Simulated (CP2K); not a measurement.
# Near-edge X-ray absorption of fumaronitrile by TDDFT

Where do the core excitations of fumaronitrile lie (N K edge), and which settings decide that?

Program: CP2K 2026.2. Level of theory: linear-response TDDFT with core-valence separation, all-electron GAPW. Results are calculated unless marked as measured.

### Step 1. The structure

Bond lengths: N1–C2 1.159 Å, C2–C3 1.419 Å, C3–C4 1.340 Å, C4–C5 1.419 Å, C5–N6 1.159 Å, C3–H7 1.086 Å, C4–H8 1.086 Å. Angles: N1–C2–C3 179.4°, C2–C3–C4 121.6°, C2–C3–H7 117.0°, C4–C3–H7 121.4°, C3–C4–C5 121.6°, C3–C4–H8 121.4°, C5–C4–H8 117.0°, C4–C5–N6 179.4°.

### Step 2. Relaxing the start structure

The start structure is a rough guess, built from the bonding pattern.

Input file run.inp:

```
&GLOBAL
  PROJECT mol
  RUN_TYPE GEO_OPT
  PRINT_LEVEL LOW
  PREFERRED_DIAG_LIBRARY SCALAPACK
&END GLOBAL
&MOTION
  &GEO_OPT
    OPTIMIZER BFGS
    MAX_ITER 60
    MAX_FORCE 6.0E-4
    MAX_DR 6.0E-3
    RMS_DR 3.0E-3
  &END GEO_OPT
&END MOTION
&FORCE_EVAL
  &DFT
    BASIS_SET_FILE_NAME BASIS_MOLOPT_UZH
    POTENTIAL_FILE_NAME POTENTIAL_UZH
    CHARGE 0
    &MGRID
      CUTOFF 320
      REL_CUTOFF 40
    &END MGRID
    &SCF
      EPS_SCF 1.0E-6
      MAX_SCF 60
    &END SCF
    &XC
      &XC_FUNCTIONAL PBE
      &END XC_FUNCTIONAL
    &END XC
  &END DFT
  &SUBSYS
    &CELL
      ABC 13 13 13
      PERIODIC XYZ
    &END CELL
    &TOPOLOGY
      &CENTER_COORDINATES
      &END CENTER_COORDINATES
    &END TOPOLOGY
    &COORD
      N     2.934600    0.507700   -0.144200
      C     1.850900    0.163300    0.079200
      C     0.518900   -0.249700    0.342400
      C    -0.518900    0.249700   -0.342400
      C    -1.850900   -0.163300   -0.079200
      N    -2.934600   -0.507700    0.144200
      H     0.378100   -0.989300    1.124600
      H    -0.378100    0.989300   -1.124600
    &END COORD
    &KIND N
      BASIS_SET TZV2P-MOLOPT-PBE-GTH-q5
      POTENTIAL GTH-PBE-q5
    &END KIND
    &KIND C
      BASIS_SET TZV2P-MOLOPT-PBE-GTH-q4
      POTENTIAL GTH-PBE-q4
    &END KIND
    &KIND H
      BASIS_SET TZV2P-MOLOPT-PBE-GTH-q1
      POTENTIAL GTH-PBE-q1
    &END KIND
  &END SUBSYS
&END FORCE_EVAL
```

The run is started by

```console
$ OMP_NUM_THREADS=2 cp2k.psmp -i run.inp -o run.out
```

Numbers of over 12 decimals in the logs are rounded to 6 here.

The log of the run:

```text
 [... set-up and first SCF ...]
    15 DIIS/Diag.  0.11E-05    1.4     0.00000088       -43.7481634150 -1.17E-11
  *** SCF run converged in    15 steps ***
  Electronic density on regular grids:        -28.0000000004       -0.0000000004
  Core density on regular grids:               27.9999999982       -0.0000000018
  Total charge density on r-space grids:       -0.0000000022
  Total charge density g-space grids:          -0.0000000022
  Overlap energy of the core charge distribution:               1.48382e-05
[...]
Total charge density on r-space grids:       -0.0000000016
  Total charge density g-space grids:          -0.0000000016
  Overlap energy of the core charge distribution:               1.18369e-05
  Self energy of the core charge distribution:               -105.834496
  Core Hamiltonian energy:                                     31.712739
  Hartree energy:                                              42.843831
  Exchange-correlation energy:                                -12.471272
  Total energy:                                               -43.749186
 ENERGY| Total FORCE_EVAL ( QS ) energy [hartree]            -43.749186
```

Run time: 4.4 min. Hardware: 2 threads of Arm Neoverse V1, shared host; peak memory 1.2 GiB.

The optimisation converged. Bond lengths (Å): N1–C2 1.169, C2–C3 1.422, C3–C4 1.354, C4–C5 1.422, C5–N6 1.169, C–H 1.091.

### Step 3. N K edge, PBEh(45%), aug-cc-pVDZ

One atom of each bonding pattern is excited: N1 (bonded to C), counted 2 times.

Input file run.inp:

```
&GLOBAL
  PROJECT mol
  RUN_TYPE ENERGY
  PRINT_LEVEL LOW
  PREFERRED_DIAG_LIBRARY SCALAPACK
&END GLOBAL
&FORCE_EVAL
  &DFT
    BASIS_SET_FILE_NAME EMSL_BASIS_SETS
    POTENTIAL_FILE_NAME POTENTIAL
    AUTO_BASIS RI_XAS MEDIUM
    CHARGE 0
    &MGRID
      CUTOFF 300
      REL_CUTOFF 50
      NGRIDS 5
    &END MGRID
    &QS
      METHOD GAPW
    &END QS
    &POISSON
      PERIODIC NONE
      PSOLVER WAVELET
    &END POISSON
    &SCF
      SCF_GUESS ATOMIC
      EPS_SCF 1.0E-07
      MAX_SCF 60
    &END SCF
    &XC
      &XC_FUNCTIONAL
        &HYB_GGA_XC_PBEH
          _BETA 0.45
        &END HYB_GGA_XC_PBEH
      &END XC_FUNCTIONAL
      &HF
        FRACTION 0.45
        &MEMORY
          MAX_MEMORY 3600
        &END MEMORY
      &END HF
    &END XC
    &XAS_TDP
      &DONOR_STATES
        DEFINE_EXCITED BY_INDEX
        ATOM_LIST 1
        STATE_TYPES 1s
        N_SEARCH 6
        LOCALIZE
      &END DONOR_STATES
      TAMM_DANCOFF T
      N_EXCITED 30
      GRID N 150 200
      &KERNEL
        RI_REGION 3
        &XC_FUNCTIONAL
          &HYB_GGA_XC_PBEH
            _BETA 0.45
          &END HYB_GGA_XC_PBEH
        &END XC_FUNCTIONAL
        &EXACT_EXCHANGE
          FRACTION 0.45
        &END EXACT_EXCHANGE
      &END KERNEL
    &END XAS_TDP
    &LOCALIZE
    &END LOCALIZE
  &END DFT
  &SUBSYS
    &CELL
      ABC 14 14 14
      PERIODIC NONE
    &END CELL
    &TOPOLOGY
      &CENTER_COORDINATES
      &END CENTER_COORDINATES
    &END TOPOLOGY
    &COORD
      N     2.966510    0.537879   -0.180643
      C     1.866681    0.203036    0.029859
      C     0.545664   -0.233134    0.326191
      C    -0.545664    0.233134   -0.326191
      C    -1.866681   -0.203036   -0.029859
      N    -2.966510   -0.537879    0.180643
      H     0.445609   -0.975563    1.119656
      H    -0.445609    0.975563   -1.119656
    &END COORD
    &KIND N
      BASIS_SET aug-cc-pVDZ
      POTENTIAL ALL
    &END KIND
    &KIND C
      BASIS_SET aug-cc-pVDZ
      POTENTIAL ALL
    &END KIND
    &KIND H
      BASIS_SET aug-cc-pVDZ
      POTENTIAL ALL
    &END KIND
  &END SUBSYS
&END FORCE_EVAL
```

The log of the run:

```text
[banner, memory and clock lines left out]
 [... set-up lines ...]
 [... banner ...]
 TOTAL NUMBERS AND MAXIMUM NUMBERS
  Total number of            - Atomic kinds:                                   3
                             - Atoms:                                          8
                             - Shell sets:                                    58
                             - Shells:                                        64
                             - Primitive Cartesian functions:                116
                             - Cartesian basis functions:                    168
                             - Spherical basis functions:                    156
  Maximum angular momentum of the orbital basis functions:                     2
 SCF PARAMETERS         Density guess:                                    ATOMIC
                        max_scf:                                              60
                        max_scf_history:                                       0
                        max_diis:                                              4
                        eps_scf:                                        1.00E-07
                        eps_scf_history:                                0.00E+00
                        eps_diis:                                       1.00E-01
                        eps_eigval:                                     1.00E-05
                        level_shift [a.u.]:                             0.000000
                        Mixing method:                           DIRECT_P_MIXING
                        No outer SCF
 Extrapolation method: initial_guess
 Number of electrons:                                                         40
 Number of occupied orbitals:                                                 20
 Number of molecular orbitals:                                                20
 Number of orbital functions:                                                156
 Number of independent orbital functions:                                    156
 SCF WAVEFUNCTION OPTIMIZATION
  Step     Update method      Time    Convergence         Total energy    Change
     1 P_Mix/Diag. 0.40E+00   10.4     1.86513111      -264.0877765593 -2.64E+02
     2 P_Mix/Diag. 0.40E+00    3.2     1.23975732      -263.3850737553  7.03E-01
     3 P_Mix/Diag. 0.40E+00    3.3     0.62154075      -263.0794174528  3.06E-01
     4 P_Mix/Diag. 0.40E+00    3.1     0.37572207      -262.9389293571  1.40E-01
     5 P_Mix/Diag. 0.40E+00    3.2     0.21073381      -262.8705158654  6.84E-02
     6 P_Mix/Diag. 0.40E+00    3.2     0.12324230      -262.8353764182  3.51E-02
     7 P_Mix/Diag. 0.40E+00    3.2     0.07127513      -262.8165024617  1.89E-02
     8 DIIS/Diag.  0.28E-02    3.2     0.06359938      -262.8060095482  1.05E-02
     9 DIIS/Diag.  0.30E-03    3.1     0.00042322      -262.7915527263  1.45E-02
    10 DIIS/Diag.  0.20E-03    3.2     0.00043276      -262.7915530134 -2.87E-07
    11 DIIS/Diag.  0.19E-03    3.3     0.00024046      -262.7915530896 -7.62E-08
    12 DIIS/Diag.  0.99E-04    3.3     0.00011827      -262.7915531126 -2.30E-08
    13 DIIS/Diag.  0.88E-05    3.3     0.00000841      -262.7915531203 -7.73E-09
    14 DIIS/Diag.  0.91E-06    3.1     0.00000181      -262.7915531204 -6.57E-11
    15 DIIS/Diag.  0.49E-06    3.1     0.00000089      -262.7915531204 -3.13E-12
    16 DIIS/Diag.  0.22E-06    3.1     0.00000033      -262.7915531204 -8.53E-13
    17 DIIS/Diag.  0.48E-07    3.1     0.00000007      -262.7915531204  5.68E-14
  *** SCF run converged in    17 steps ***
  Electronic density on regular grids:        -28.8445880462       11.1554119538
  Core density on regular grids:               40.0000000000       -0.0000000000
  Hard and soft densities (Lebedev):         -184.8004272757     -173.6450149996
  Total Rho_soft + Rho1_hard - Rho1_soft      -40.0000003223
  Total charge density (r-space):              -0.0000003223
  Total Rho_soft + Rho0_soft (g-space):        -0.0000003754
  Overlap energy of the core charge distribution:               4.75413e-05
  Self energy of the core charge distribution:               -214.871088
  Core Hamiltonian energy:                                    -43.841610
  Hartree energy:                                              82.204589
  Exchange-correlation energy:                                 -7.678911
  Hartree-Fock Exchange energy:                               -15.503470
  GAPW| Exc from hard and soft atomic rho1:                   -12.555666
  GAPW| local Eh = 1 center integrals:                        -50.545444
  Total energy:                                              -262.791553
  !===========================================================================!
  !                              XAS TDP                                      !
  !    Starting TDDFPT driven X-rays absorption spectroscopy calculations     !
  !===========================================================================!
  # Create and initialize the XAS_TDP environment
 LOCALIZE| The spread relative to a set of orbitals is computed
 LOCALIZE| Orbitals to be localized: Those with index between          1 and        6
 LOCALIZE| Spread defined by the Berry phase operator
 LOCALIZE| Optimal unitary transformation generated by Jacobi algorithm
  XAS_TDP| Reference calculation: Restricted Closed-Shell Kohn-Sham
  XAS_TDP| Tamm-Dancoff Approximation (TDA): On
  XAS_TDP| Transition Dipole Representation: VELOCITY
  XAS_TDP| EPS_PGF_XAS: 1.0E-05 (= EPS_PGF_ORB)
  XAS_TDP| EPS_FILTER: 1.0E-10
  XAS_TDP| Radial Grid(s) Info: Kind,  na,  nr
                                   N, 150, 200
  XAS_TDP| RI Region's Radius:  3.00 Ang
  XAS_TDP| XC Kernel Functional(s) used for the kernel:
 [... set-up lines ...]
  XAS_TDP| Exact Exchange Kernel: Yes
  EXACT_EXCHANGE| Scale: 0.450
  EXACT_EXCHANGE| Potential : Coulomb
  EXACT_EXCHANGE| EPS_SCREENING: 1.0E-08
  XAS_TDP| Overlap matrix occupation:  1.00
  # Localizing core orbitals for better identification
    Spread Functional     sum_in -w_i ln(|z_in|^2)    sum_in w_i(1-|z_in|^2)
                          sum_in w_i(1-|z_in|^2)/n
    Initial Spread (Berry) :               136.8877063591       59.2667714326
                                             9.8777952388
    Localization by iterative Jacobi rotation
    Localization  for spin   1 converged in      3 iterations
    Spread Functional     sum_in -w_i ln(|z_in|^2)    sum_in w_i(1-|z_in|^2)
                          sum_in w_i(1-|z_in|^2)/n
    Total Spread (Berry) :                   0.5356208387        0.5351620358
                                             0.0891936726
  # Diagonalize localized MOs wrt the KS matrix in the subspace of each excited
    atom for better donor state identification.
  # Assign the relevant subset of the    6  lowest energy MOs to excited atoms
                    Associated    Associated        Distance to   MO spread (Ang^2)
  Spin  MO index    atom index     atom kind    MO center (Ang)   -w_i ln(|z_ij|^2)
     1         1             1             N          2.299E-04           1.984E-02
  # Integrating the xc kernel on the atomic grids ...
      Excited atom, natoms in RI_REGION:
                 1                    3
  # Computing the RI 3-center Coulomb integrals ...
  # Computing the RI 3-center Exchange integrals for batch    1(/   1) of 1 atoms of kind: N
  # Start of calculations for donor state of type 1s for atom   1 of kind N
    The following localized MO(s) have been associated with the donor state(s)
    based on the overlap with the components of a minimal STO basis:
                                             Spin   MO index     overlap(sum)
                                                1          1          0.99397
    The next best overlap for spin 1 is 0.00000 for MO with index    1
    Mulliken population analysis retricted to the associated MO(s) yields:
                                                  Spin  MO index     charge
                                                     1         1      0.994
    Calculations done:
    First singlet XAS excitation energy (eV):                394.634201
  !===========================================================================!
  !     End of TDDFPT driven X-rays absorption spectroscopy calculations      !
  !===========================================================================!
 ENERGY| Total FORCE_EVAL ( QS ) energy [hartree]           -262.791553
```

It took 67 s on 2 threads; peak memory 1.8 GiB.

156 basis functions. The leading line of an atom is its first one with 35 % of the strongest within 2.5 eV of its lowest line over the strength cut. The first lines with a strength over 0.0015, states within 0.01 eV together:

```
                     atom  energy (eV)  states  strength, one atom
N1 (bonded to C), 2 alike       394.63       1              0.0449
                                395.73       1              0.0559
                                399.78       1              0.0130
                                401.14       1              0.0016
                                401.99       1              0.0017
                                402.02       1              0.0032
                                402.63       1              0.0019
```

On this uncorrected scale the thresholds (GW2X ionisation energy less its shift, from the run below) lie at N1 401.7 eV; lines above them are discretised continuum.

Broadened with Gaussians of full width 0.5 eV, alike atoms added (oscillator strength per eV; rows of zeros left out):

```
E (eV)    sum
394.00  0.002
394.25  0.033
394.50  0.138
394.75  0.145
395.00  0.039
395.25  0.019
395.50  0.115
395.75  0.208
396.00  0.096
396.25  0.011
399.25  0.003
399.50  0.024
399.75  0.051
400.00  0.029
400.25  0.005
400.50  0.002
400.75  0.005
401.00  0.011
401.25  0.010
401.50  0.005
401.75  0.009
402.00  0.018
402.25  0.013
402.50  0.015
402.75  0.019
403.00  0.010
403.25  0.005
403.50  0.015
403.75  0.032
404.00  0.020
404.25  0.004
404.50  0.003
404.75  0.006
405.00  0.019
405.25  0.040
405.50  0.038
405.75  0.021
406.00  0.021
406.25  0.015
406.50  0.011
406.75  0.009
```

### Step 4. GW2X correction, N K edge

Changed: GW2X switched on. The orbitals of the earlier run with this functional and basis are copied in, so most of the SCF is skipped.

run.inp, as its differences from that of step 3:

```diff
@@ -25,3 +25,3 @@
     &SCF
-      SCF_GUESS ATOMIC
+      SCF_GUESS RESTART
       EPS_SCF 1.0E-07
@@ -64,2 +64,4 @@
       &END KERNEL
+      &GW2X
+      &END GW2X
     &END XAS_TDP
```

The log of the run:

```text
 [... SCF ...]
 Total energy:                                              -262.791553
 [...]
  # Start of calculations for donor state of type 1s for atom   1 of kind N
    The following localized MO(s) have been associated with the donor state(s)
    based on the overlap with the components of a minimal STO basis:
                                             Spin   MO index     overlap(sum)
                                                1          1          0.99397
    The next best overlap for spin 1 is 0.00000 for MO with index    1
    Mulliken population analysis retricted to the associated MO(s) yields:
                                                  Spin  MO index     charge
                                                     1         1      0.994
    - GW2X correction for donor MO with spin  1 and MO index    1:
                             iteration                convergence (eV)
                                     1                       13.195601
                                     2                        4.233332
                                     3                        0.140214
                                     4                        0.000122
      Final GW2X shift for this donor MO (eV):   5.247703
    Calculations done:
    First singlet XAS excitation energy (eV):                399.881903
    Ionization potentials for XPS (GW2X):                    406.961155
  !===========================================================================!
  !     End of TDDFPT driven X-rays absorption spectroscopy calculations      !
  !===========================================================================!
 ENERGY| Total FORCE_EVAL ( QS ) energy [hartree]           -261.505662
```

The job ended after 18 s (2 threads; peak memory 1.8 GiB; 29 s of CPU time).

The closing ENERGY line (-261.506 Ha) differs from the SCF total energy (-262.792 Ha); it is printed after the GW2X step and isn't used here.

Against PBEh(45%) in aug-cc-pVDZ, the leading line moves by +5.25 eV, to 399.88 eV.

```
atom  GW2X shift (eV)  core ionisation energy (eV)  leading line (eV)  term value (eV)
  N1             5.25                       406.96             399.88             7.08
```

### Step 5. Another functional, N K edge

Changed: functional from PBEh(45%) to PBE0.

run.inp, as its differences from that of step 3:

```diff
@@ -32,3 +32,2 @@
         &HYB_GGA_XC_PBEH
-          _BETA 0.45
         &END HYB_GGA_XC_PBEH
@@ -36,3 +35,3 @@
       &HF
-        FRACTION 0.45
+        FRACTION 0.25
         &MEMORY
@@ -57,3 +56,2 @@
           &HYB_GGA_XC_PBEH
-            _BETA 0.45
           &END HYB_GGA_XC_PBEH
@@ -61,3 +59,3 @@
         &EXACT_EXCHANGE
-          FRACTION 0.45
+          FRACTION 0.25
         &END EXACT_EXCHANGE
```

The log of the run:

```text
 [... SCF ...]
 Total energy:                                              -262.787115
 [...]
  # Start of calculations for donor state of type 1s for atom   1 of kind N
    The following localized MO(s) have been associated with the donor state(s)
    based on the overlap with the components of a minimal STO basis:
                                             Spin   MO index     overlap(sum)
                                                1          1          0.99265
    The next best overlap for spin 1 is 0.00000 for MO with index    1
    Mulliken population analysis retricted to the associated MO(s) yields:
                                                  Spin  MO index     charge
                                                     1         1      0.993
    Calculations done:
    First singlet XAS excitation energy (eV):                387.602985
  !===========================================================================!
  !     End of TDDFPT driven X-rays absorption spectroscopy calculations      !
  !===========================================================================!
 ENERGY| Total FORCE_EVAL ( QS ) energy [hartree]           -262.787115
```

It took 68 s on 2 threads; peak memory 1.8 GiB; 1.9 min of CPU time.

Against PBEh(45%) in aug-cc-pVDZ, the leading line moves by -7.03 eV, to 387.60 eV; the strength of N1's goes from 0.0449 to 0.0284. The next line of N1 over the strength cut lies 1.74 eV higher, against 1.10.

[end of part 1 of 2]

[Banner, clock and machine lines of the logs are left out without a mark of their own.]

[Logs are printed without paths, hosts, clocks, repeated set-up lines and the standing remarks that a program may print on its own settings, such as how far it seeks lower states.]

[Hosts, paths, dates, database ids (printed as entryN), source tags and the programs' standing remarks are cut or masked in the printed files.]
